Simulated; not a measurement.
# Simulated STM of V(100)-p(2x2)-Ce, top site, part 2 of 3

What would an STM show on V(100)-p(2x2)-Ce, top site at several biases?

Plane-wave DFT, PBE, built-in PAW (the session's first sound run).

So far, work function, upper face (eV): step 2 (relaxing the slab) 2.72.

### Step 3. Band densities for the images

This step: plane-wave DFT, PBE, built-in PAW; Tersoff-Hamann images.

In the Tersoff-Hamann model the current follows the density of the states between the Fermi level and the bias, at the tip's place. That density is a faint tail, so the mesh is dense, empty bands are added and converged tightly, and narrow windows give the spectrum.

input.yaml reads:

```yaml
crystal:
  lattice:
    - [6.04, 0.0, 0.0]
    - [0.0, 6.04, 0.0]
    - [0.0, 0.0, 26.6806999327]
  atoms:
    - { symbol: V, position: [0.0, 0.0, 0.3185823468] }
    - { symbol: V, position: [0.0, 0.5, 0.3185823468] }
    - { symbol: V, position: [0.5, 0.0, 0.3185823468] }
    - { symbol: V, position: [0.5, 0.5, 0.3185823468] }
    - { symbol: V, position: [0.25, 0.25, 0.3751775638] }
    - { symbol: V, position: [0.25, 0.75, 0.3751775638] }
    - { symbol: V, position: [0.75, 0.25, 0.3751775638] }
    - { symbol: V, position: [0.75, 0.75, 0.3751775638] }
    - { symbol: V, position: [0.0, 0.0, 0.4288770965] }
    - { symbol: V, position: [0.0, 0.5, 0.4304323568] }
    - { symbol: V, position: [0.5, 0.0, 0.4304323568] }
    - { symbol: V, position: [0.5, 0.5, 0.4307833848] }
    - { symbol: V, position: [0.2555495127, 0.2555495127, 0.4868600292] }
    - { symbol: V, position: [0.2555495127, 0.7444504873, 0.4868600292] }
    - { symbol: V, position: [0.7444504873, 0.2555495127, 0.4868600292] }
    - { symbol: V, position: [0.7444504873, 0.7444504873, 0.4868600292] }
    - { symbol: V, position: [0.0, 0.0, 0.5324350195] }
    - { symbol: V, position: [0.0, 0.5, 0.5371474062] }
    - { symbol: V, position: [0.5, 0.0, 0.5371474062] }
    - { symbol: V, position: [0.5, 0.5, 0.5374292094] }
    - { symbol: Ce, position: [0.0, 0.0, 0.6125655476] }
kpoints:
  mp_grid: { grid: [10, 10, 1] }
hamiltonian:
  xc: pbe
scf:
  occupations: { method: fermi_dirac, width: 0.05 }
  convergence: { dr2_threshold: 1.0e-09 }
  n_extra_bands: 39
efield:
  axis: 3
  dipole_correction: true
  ramp_position: 0.97
  ramp_width: 0.06
output:
  band_densities:
    - { e_range: [-0.1, 0] }
    - { e_range: [-0.5, 0] }
    - { e_range: [-1.0, 0] }
    - { e_range: [0, 0.1] }
    - { e_range: [0, 0.5] }
    - { e_range: [0, 1.0] }
    - { e_range: [-2.0, -1.8] }
    - { e_range: [-1.8, -1.6] }
    - { e_range: [-1.6, -1.4] }
    - { e_range: [-1.4, -1.2] }
    - { e_range: [-1.2, -1.0] }
    - { e_range: [-1.0, -0.8] }
    - { e_range: [-0.8, -0.6] }
    - { e_range: [-0.6, -0.4] }
    - { e_range: [-0.4, -0.2] }
    - { e_range: [-0.2, 0.0] }
    - { e_range: [0.0, 0.2] }
    - { e_range: [0.2, 0.4] }
    - { e_range: [0.4, 0.6] }
    - { e_range: [0.6, 0.8] }
    - { e_range: [0.8, 1.0] }
    - { e_range: [1.0, 1.2] }
    - { e_range: [1.2, 1.4] }
    - { e_range: [1.4, 1.6] }
    - { e_range: [1.6, 1.8] }
    - { e_range: [1.8, 2.0] }
  band_residual_tolerance: 0.0001
  dos: { projected: true, e_range: [-5, 4] }
  write_potential: true
  write_density: true
  volumetric_format: npy
```

Started as:

```bash
> dft run input.yaml --threads 4 --pin off --max-ram 12288MiB --backend cpu --events-out ev --progress --plain --runs-dir out
```

Numbers of over 12 decimals in the logs are rounded to 6 here.

The log of the run:

```text
Ce: projections on atomic orbitals take those of the free atom [Kr 4d10] 4f1 5s2 5p6 5d1 6s2, of charge +0.00 (hamiltonian.pseudopotentials.projection_atoms); the dataset's partial waves leave at most 1.4e-5 of an orbital's norm unspanned inside its sphere
[...]
Crystal: 21 atoms, lattice volume = 973.355 Å³
Basis set: ecut = 420 eV, 19005 PW (Γ)
Bands: 175, of which v1, the nominal top of the filled ones, is band 136 counted from 1 (135 counted from 0)
Symmetry: 8 space group operations
[...]
k-points: 21 of 100
[...]
SCF iter   1: F=—  HF=-64811.935406 eV  |F-HF|=—  |Δ(HF+E_count)|=         —  Δρ=1.66e-2  dr2=7.34e0  ethr=1.77e-3  p=0.275 e·Å  D=5.12e-2 V/Å  ΔV_dip=-1.37 eV  dr2_dipole=5.57e-1  V_vac-E_F(+/−)=2.41/3.78 eV  ⟨swp⟩=9.9  Hψ=16898  notcnv=0  defer=3
[...]
SCF iter  17: F=-64811.726743 eV  HF=-64811.726743 eV  |F-HF|=4.73e-10  |Δ(HF+E_count)|=  3.64e-11  Δρ=1.22e-7  dr2=2.83e-10  ethr=1.00e-12  p=0.235 e·Å  D=4.37e-2 V/Å  ΔV_dip=-1.17 eV  dr2_dipole=3.19e-11  V_vac-E_F(+/−)=2.70/3.87 eV  ⟨swp⟩=19.3  Hψ=9468  notcnv=0
SCF 1 converged in 17 iterations: F = -64811.726743 eV  dr2 = 2.83e-10
[...]
NSCF: frozen V_eff on 21 k-points
efield: sawtooth ramp at fractional position 0.9700 (kept from the solve that this one continues, or follows in the run), width 0.0600; the density the first Hamiltonian is built on has a dipole p = 0.235 e·Å; the dipole correction subtracts the counter field D = 4.37e-2 V/Å, which shifts the + side's vacuum level by -1.17 eV against the − side's; the planar-averaged density in the ramp window peaks in size at 2.2e-6 e/Å³
[...]
SCF converged after 17 iterations
Free energy (F): -64811.726743 eV
[...]
Internal energy: -64811.460088 eV  (E = F + TS)
E sigma→0 (E₀):  -64811.593415 eV
Entropy (-TS):   -0.266654 eV (-12.698 meV/atom)
Fermi energy:    2.956983 eV
Dipole field:    D = 0.043666 V/Å  (p = 0.234881 e·Å, saw-weighted, corrected)
Work function:   Φ+ = 2.7035 eV   Φ− = 3.8685 eV
[...]
--- Band table (eV; the first three rows and the last of 21) ---
  k-point 0: bands = [... 132 lower, 2.9610, 3.1008, 3.1008, 3.1673, 3.1673, 3.2020, 3.2169, 3.2169, ... 35 higher]
  k-point 1: bands = [... 132 lower, 2.9437, 3.0271, 3.0905, 3.1570, 3.1589, 3.1867, 3.1996, 3.2232, ... 35 higher]
  k-point 2: bands = [... 132 lower, 2.8872, 2.9391, 3.0185, 3.0399, 3.1386, 3.1517, 3.1560, 3.2207, ... 35 higher]
  k-point 20: bands = [... 132 lower, 2.4586, 2.4851, 2.4980, 2.4980, 2.5864, 2.5864, 2.9209, 3.1317, ... 35 higher]
--- Band densities, each state counted as filled ---
  window                                       electrons  max residual (eV)  cut levels
  e_range: [-0.1, 0]                            2.340000             2.2e-6           0
  e_range: [-0.5, 0]                           17.020000             2.4e-6           0
  e_range: [-1, 0]                             37.880000             2.4e-6           0
  e_range: [0, 0.1]                             3.260000             9.2e-6           0
  e_range: [0, 0.5]                            26.360000             1.9e-5           0
  e_range: [0, 1]                              45.420000             3.4e-5           0
  e_range: [-2, -1.8]                           5.260000             1.7e-6           0
  e_range: [-1.8, -1.6]                         4.960000             1.7e-6           0
  e_range: [-1.6, -1.4]                         4.960000             1.6e-6           0
  e_range: [-1.4, -1.2]                         5.520000             9.3e-7           0
  e_range: [-1.2, -1]                           9.320000             1.1e-6           0
  e_range: [-1, -0.8]                           9.380000             1.4e-6           0
  e_range: [-0.8, -0.6]                         7.800000             1.2e-6           0
  e_range: [-0.6, -0.4]                         7.680000             2.0e-6           0
  e_range: [-0.4, -0.2]                         7.560000             2.1e-6           0
  e_range: [-0.2, 0]                            5.460000             2.4e-6           0
  e_range: [0, 0.2]                             9.620000             1.9e-5           0
  e_range: [0.2, 0.4]                          10.700000             1.9e-5           0
  e_range: [0.4, 0.6]                          11.320000             3.0e-5           0
  e_range: [0.6, 0.8]                           9.140000             4.3e-5           0
  e_range: [0.8, 1]                             4.640000             2.6e-5           0
  e_range: [1, 1.2]                             5.160000             3.1e-6           0
  e_range: [1.2, 1.4]                           6.280000             2.9e-6           0
  e_range: [1.4, 1.6]                           6.780000             2.0e-6           0
  e_range: [1.6, 1.8]                           6.360000             2.7e-6           0
  e_range: [1.8, 2]                             7.700000             2.8e-6           0
```

Wall time 8.6 min (4 threads of Arm Neoverse V2, shared host); peak memory 6.5 GiB.

In the SCF lines HF is the Harris–Foulkes energy and dr2 the Hartree energy of the density residual, in eV; the loop may stop once dr2 is under the threshold and the program's other checks hold. Hψ counts applications of the Hamiltonian.

Numbers from this step:

| Quantity | Value |
| --- | --- |
| energy at zero smearing | -64811.5934 eV |
| work function, upper face | 2.703 eV |
| work function, lower face | 3.868 eV |
| dipole along the normal | 0.2349 e·Å |
| decay constant at -0.1 V | 0.8696 Å⁻¹ |
| decay constant at -0.5 V | 0.8509 Å⁻¹ |
| decay constant at -1 V | 0.8512 Å⁻¹ |
| decay constant at +0.1 V | 0.8177 Å⁻¹ |
| decay constant at +0.5 V | 0.8527 Å⁻¹ |
| decay constant at +1 V | 0.7124 Å⁻¹ |
| step between the vacuum levels | -1.165 eV |

Tip height over the top atom over a1 and a2. Constant current at the density 1.160e-03 e/Å^3, sample bias +0.5 V.

Ten even steps from '_' (1.51 Å) to '@' (2.73 Å):
```
####%%@@@@@@@@@@@@@@%%%%%%@@@@@@@@@@@@@@@@%%##
%%%%@@@@@@@@@@@@@@@@%%%%%%%%@@@@@@@@@@@@@@%%%%
@@@@@@@@@@@@@@@@%%%%%%%%%%%%%%@@@@@@@@@@@@@@@@
@@@@@@@@@@@@@@%%%%##########%%%%%%@@@@@@@@@@@@
@@@@@@@@@@%%%%%%####********####%%%%@@@@@@@@@@
@@@@@@@@@@%%####****++++++++****##%%%%@@@@@@@@
@@@@@@@@%%####**++==========++++**##%%%%@@@@@@
@@@@@@%%%%##**++==----::::--====++**##%%@@@@@@
@@@@%%%%##**++==--::......::--==++**##%%%%@@@@
@@@@%%%%##**++--::..______..::--==++**##%%%%@@
%%%%%%####**==--::..________..::==++**##%%%%%%
%%%%%%####**==--::..________..::==++**##%%%%%%
@@%%%%%%##**++--::..________..--==++**##%%%%%%
@@@@%%%%##**++==--::........::--==**####%%@@@@
@@@@@@%%####**++----::::::::--==++**##%%%%@@@@
@@@@@@%%%%##**++++==--------==++**##%%%%@@@@@@
@@@@@@@@%%%%##****++++====++++**####%%@@@@@@@@
@@@@@@@@@@%%%%####************####%%%%@@@@@@@@
@@@@@@@@@@@@%%%%##############%%%%@@@@@@@@@@@@
@@@@@@@@@@@@@@%%%%%%%%####%%%%%%@@@@@@@@@@@@@@
%%%%@@@@@@@@@@@@@@%%%%%%%%%%%%@@@@@@@@@@@@@@%%
##%%%%@@@@@@@@@@@@@@%%%%%%@@@@@@@@@@@@@@@@%%##
**##%%@@@@@@@@@@@@@@@@%%%%@@@@@@@@@@@@@@@@%%##
```
Columns: a1 from 0 to 0.978; rows upwards: a2 from 0 to 0.978.

Tip height over the top atom over a1 and a2. Constant current at the density 1.098e-03 e/Å^3, sample bias +1 V.

Ten even steps from '0' (2.69 Å) to '9' (4.57 Å):
```
99999887665555677889999
99999887665555677889999
99998877655555667889999
99988876654445567788999
88888776544444566778888
88877765543334456677888
77776655433223345667777
77666554322122334566677
66655543221111233455666
55554432210001123445555
55544332100000122344555
55544332100000112344555
55554432110000123344555
66555433211001223445566
66665543321112234556666
77776654332222345566777
88777665433333455677788
88887766544334556778888
99888776554444566788899
99998877655445567788999
99998877655555667889999
99999887665555677889999
99999887665555677889999
```
Columns: a1 from 0 to 0.978; rows upwards: a2 from 0 to 0.978.

Tip height over the top atom over a1 and a2. Constant current at the density 9.314e-05 e/Å^3, sample bias -0.5 V.

Ten even steps from '_' (3.42 Å) to '@' (4.32 Å):
```
@@@@@@@@@@%%%%##******++******####%%%%@@@@@@@@
@@@@@@@@%%%%####****++++++****####%%%%@@@@@@@@
@@@@@@@@%%%%####****++++++++****####%%%%@@@@@@
@@@@@@%%%%####****++++++++++++****##%%%%%%@@@@
%%%%%%%%####****++==========++++**####%%%%%%%%
%%%%%%####****++====------====++++**######%%%%
########****++====----::::----==++++****######
####******++====--::::..::::::--==++++****####
********++====--::..........::::--==++++******
****++++++==--::....________..::--====++++****
**++++++====--::..__________..::::--==++++++**
**++++++====--::..__________....::--==++++++++
****++++====--::....________..::----==++++++**
******++++==----::....____....::--====++******
********++++==--::::........::--====++********
######****++++==----::::::::--====++****######
%%%%######**++++==----------====++****######%%
%%%%%%%%####**++++============++****####%%%%%%
@@@@%%%%%%####**++++======++++****####%%%%%%@@
@@@@@@%%%%%%##****++++++++++****####%%%%@@@@@@
@@@@@@@@%%%%####****++++++++****##%%%%@@@@@@@@
@@@@@@@@@@%%%%##******++++****####%%%%@@@@@@@@
@@@@@@@@@@%%%%##**************####%%%%@@@@@@@@
```
Columns: a1 from 0 to 0.978; rows upwards: a2 from 0 to 0.978.

Tip height over the top atom over a1 and a2. Constant current at the density 1.958e-03 e/Å^3, sample bias -1 V.

Ten even steps from '0' (1.51 Å) to '9' (2.99 Å):
```
99999887665556677889999
99999887665556677889999
99998877655555667889999
99988776655445567788999
88887766544444556778888
88877665443333455677888
77776654332223345567777
77666543322112234556677
66655443211111223455666
66554432110000123345566
55554332100000112344555
55554332100000112344555
65554432100000122345555
66655432210001123445566
66665543221111233456666
77766554322222334566777
88777655433333445667788
88887765544334456677888
99888776554444566778899
99998876655555567788999
99998877665555667889999
99999887665556677889999
99999887666556677889999
```
Columns: a1 from 0 to 0.978; rows upwards: a2 from 0 to 0.978.

Density over a1 and a2. Constant height 4 Å over the top atom, sample bias -1 V.

Ten even steps from '0' (0.81 × 1e-4 e/Å³) to '9' (3.17 × 1e-4 e/Å³):
```
99987665433333445678999
99987655433333345678899
98877654333223345567889
88776544322222334566788
77765543222222233456677
66654432211111223345566
55544322111111122334555
44443221110000112233444
44332211100000011223334
33332211000000001122333
33322110000000001122233
33322110000000001122233
33322111000000001122333
33332211000000011122333
44433221100000111223344
55443322111001112234455
65554332211111122344556
76665433221112223455666
77766543322222234456777
88876654332223344567788
99887654433333345677899
99987655433333445678899
99987765433333445678999
```
Columns: a1 from 0 to 0.978; rows upwards: a2 from 0 to 0.978.

The local density of states 4 A over the top atom by energy, zero at the Fermi level; values in e/(Å³ eV):

| energy (eV) | mean over the cell | over Ce (atom 21) |
| --- | --- | --- |
| -1.90 | 3.6e-6 | 7.7e-6 |
| -1.70 | 3.9e-6 | 7.9e-6 |
| -1.50 | 2.2e-6 | 7.8e-7 |
| -1.30 | 3.7e-6 | 3.8e-6 |
| -1.10 | 7.8e-6 | 1.3e-5 |
| -0.90 | 2.1e-5 | 4.7e-5 |
| -0.70 | 2.0e-4 | 3.4e-4 |
| -0.50 | 3.8e-4 | 7.9e-4 |
| -0.30 | 2.0e-4 | 3.1e-4 |
| -0.10 | 7.0e-5 | 9.0e-5 |
| -0.05 | 3.1e-5 | 3.3e-5 |
| 0.05 | 2.1e-4 | 3.4e-4 |
| 0.10 | 1.9e-4 | 2.8e-4 |
| 0.30 | 1.8e-4 | 2.0e-4 |
| 0.50 | 5.9e-4 | 8.2e-4 |
| 0.70 | 0.00265 | 0.00750 |
| 0.90 | 0.00187 | 0.00568 |
| 1.10 | 9.9e-4 | 0.00280 |
| 1.30 | 4.0e-4 | 7.7e-4 |
| 1.50 | 5.2e-4 | 0.00103 |
| 1.70 | 0.00129 | 0.00208 |

States from -0.1 to 0 eV. The planar mean of the window's density by height over the top atom:

| height over the top atom (Å) | planar mean of the window's density (e/Å³) |
| --- | --- |
| 1.50 | 2.1e-4 |
| 1.75 | 1.4e-4 |
| 2.00 | 9.2e-5 |
| 2.25 | 6.1e-5 |
| 2.50 | 4.0e-5 |
| 2.75 | 2.7e-5 |
| 3.00 | 1.7e-5 |
| 3.25 | 1.1e-5 |
| 3.50 | 7.4e-6 |
| 3.75 | 4.8e-6 |
| 4.00 | 3.1e-6 |
| 4.25 | 2.0e-6 |
| 4.50 | 1.3e-6 |
| 4.75 | 8.4e-7 |
| 5.00 | 5.4e-7 |
| 5.25 | 3.4e-7 |
| 5.50 | 2.2e-7 |
| 5.75 | 1.4e-7 |
| 6.00 | 8.9e-8 |
| 6.25 | 5.6e-8 |
| 6.50 | 3.6e-8 |
| 6.75 | 2.3e-8 |
| 7.00 | 1.5e-8 |
| 7.25 | 9.7e-9 |

Projected DOS per atom over height of the atomic layer and energy from the Fermi level. Layers: V4 V4 V4 V4 V4 Ce from below.

Values in states/eV, 22 rows by 6 columns, each cell a mean:
```
 2.6  1.8  1.2  1.0  1.1  0.8
 2.7  1.0  1.3  0.6  1.5  1.5
 1.5  0.5  0.7  0.5  1.6  3.5
 2.6  0.8  1.0  0.7  2.1 17.7
 3.8  1.2  0.9  1.1  1.9 21.7
 1.8  0.9  0.8  1.0  1.5  8.7
 2.1  1.3  1.3  1.4  1.9  2.9
 2.0  1.4  1.7  1.4  2.0  2.6
 2.4  2.0  2.4  1.9  2.1  1.3
 1.6  1.8  1.7  1.8  1.5  0.9
 1.4  1.3  0.8  1.2  1.4  1.3
 1.1  1.4  0.9  1.3  1.4  1.2
 1.3  1.4  1.2  1.2  1.2  0.5
 1.3  1.4  1.4  1.4  1.2  0.7
 0.6  1.1  1.5  1.4  0.9  0.4
 0.5  0.6  0.9  0.7  0.6  0.3
 0.3  0.4  0.5  0.4  0.3  0.1
 0.2  0.3  0.3  0.3  0.2  0.1
 0.2  0.2  0.2  0.2  0.2  0.0
 0.1  0.2  0.1  0.2  0.1  0.0
 0.2  0.2  0.2  0.2  0.2  0.1
 0.1  0.1  0.1  0.1  0.1  0.0
```
Columns: height of the atomic layer (Å) from 8.5 to 16.3 (not evenly spaced); rows upwards: energy from the Fermi level (eV) from -4.97 to 1.68.

Band density in the ca plane at fractional y = 0.000, with atoms of V and Ce within 0.2 Å of it.

Ten steps, logarithmic in the rise over the least value, from '0' (0.00 Å⁻³) to '9' (0.18 Å⁻³), each cell a mean:
```
34688631114664101368644689741000000000000000
23454321113333111245433555431000000000000000
12222211011111111222223332110000000000000000
11112210011111111122222221100000000000000000
11122210011111101112222211000000000000000000
22233321012222111233332211000000000000000000
23566521013554211367652110000000000000000000
34788731014674111269852100000000000000000000
34687631014664111368752100000000000000000000
23454321013333111245543110000000000000000000
12222210011111111122332211000000000000000000
11112210011111111112222221000000000000000000
11122210011111111222223332110000000000000000
22233321112222111233333443221000000000000000
24576531124553111256534577631000000000000000
35799731114774001378734699840000000000000000
```
Columns run along c (16.0 Å, from fractional 0.28 to 0.87 of the cell), rows up along a (6.0 Å). Atoms in or near the plane, at fractional coordinates: V at (0.32, 0.00), V at (0.32, 0.50), V at (0.43, 0.00), V at (0.43, 0.50), V at (0.53, 0.00), V at (0.54, 0.50), Ce at (0.61, 0.00).

Band density in the ca plane at fractional y = 0.000, with atoms of V and Ce within 0.2 Å of it.

Values in units of 1e-1 Å⁻³, 9 rows by 16 columns, each cell a mean:
```
0.8 3.0 0.5 0.6 2.0 0.2 1.4 2.0 1.9 2.6 0.1 0.0 0.0 0.0 0.0 0.0
0.2 0.3 0.2 0.2 0.2 0.2 0.2 0.4 0.4 0.2 0.1 0.0 0.0 0.0 0.0 0.0
0.2 0.2 0.2 0.2 0.2 0.2 0.2 0.3 0.1 0.1 0.1 0.0 0.0 0.0 0.0 0.0
0.6 2.1 0.4 0.4 1.2 0.2 0.8 1.6 0.2 0.1 0.0 0.0 0.0 0.0 0.0 0.0
1.2 5.7 0.7 0.5 3.0 0.2 1.7 4.2 0.3 0.1 0.0 0.0 0.0 0.0 0.0 0.0
0.4 1.0 0.3 0.3 0.6 0.2 0.5 0.8 0.2 0.1 0.0 0.0 0.0 0.0 0.0 0.0
0.1 0.2 0.1 0.2 0.2 0.2 0.2 0.2 0.2 0.1 0.1 0.0 0.0 0.0 0.0 0.0
0.2 0.5 0.2 0.3 0.4 0.2 0.3 0.5 0.6 0.3 0.1 0.0 0.0 0.0 0.0 0.0
1.1 4.8 0.7 0.6 3.0 0.2 2.0 2.9 2.5 4.2 0.1 0.0 0.0 0.0 0.0 0.0
```
Columns run along c (16.0 Å, from fractional 0.28 to 0.87 of the cell), rows up along a (6.0 Å). Atoms in or near the plane, at fractional coordinates: V at (0.32, 0.00), V at (0.32, 0.50), V at (0.43, 0.00), V at (0.43, 0.50), V at (0.53, 0.00), V at (0.54, 0.50), Ce at (0.61, 0.00).

Band density in the ca plane at fractional y = 0.000, with atoms of V and Ce within 0.2 Å of it.

Values in Å⁻³, 9 rows by 16 columns, each cell a mean:
```
0.1 0.6 0.1 0.1 0.5 0.1 0.3 0.4 0.3 0.3 0.0 0.0 0.0 0.0 0.0 0.0
0.0 0.1 0.0 0.1 0.1 0.0 0.1 0.1 0.1 0.0 0.0 0.0 0.0 0.0 0.0 0.0
0.0 0.1 0.0 0.1 0.1 0.0 0.1 0.1 0.0 0.0 0.0 0.0 0.0 0.0 0.0 0.0
0.1 0.4 0.1 0.1 0.3 0.1 0.2 0.4 0.0 0.0 0.0 0.0 0.0 0.0 0.0 0.0
0.2 1.1 0.1 0.1 0.8 0.1 0.4 0.9 0.1 0.0 0.0 0.0 0.0 0.0 0.0 0.0
0.1 0.2 0.1 0.1 0.2 0.1 0.1 0.2 0.0 0.0 0.0 0.0 0.0 0.0 0.0 0.0
0.0 0.1 0.0 0.1 0.1 0.0 0.1 0.1 0.0 0.0 0.0 0.0 0.0 0.0 0.0 0.0
0.0 0.1 0.1 0.1 0.1 0.0 0.1 0.1 0.1 0.1 0.0 0.0 0.0 0.0 0.0 0.0
0.2 0.9 0.1 0.2 0.7 0.1 0.4 0.6 0.4 0.6 0.0 0.0 0.0 0.0 0.0 0.0
```
Columns run along c (16.0 Å, from fractional 0.28 to 0.87 of the cell), rows up along a (6.0 Å). Atoms in or near the plane, at fractional coordinates: V at (0.32, 0.00), V at (0.32, 0.50), V at (0.43, 0.00), V at (0.43, 0.50), V at (0.53, 0.00), V at (0.54, 0.50), Ce at (0.61, 0.00).

By hand: a state at energy E under a flat barrier decays with κ = 0.512 √(barrier in eV) Å⁻¹. For the window at +0.1 V the mean barrier is 2.70 − (+0.05) = 2.65 eV, so κ = 0.83 Å⁻¹ for states at the zone centre; the fit gives 0.82 Å⁻¹. The two agree.

Over the biases and setpoints the corrugation runs from 0.34 to 1.9 Å.

[end of part 2 of 3]

[Logs are printed without paths, hosts, clocks, repeated set-up lines and the standing remarks that a program may print on its own settings, such as how far it seeks lower states.]

[Hosts, paths, dates, database ids (printed as entryN), source tags and the programs' standing remarks are cut or masked in the printed files.]
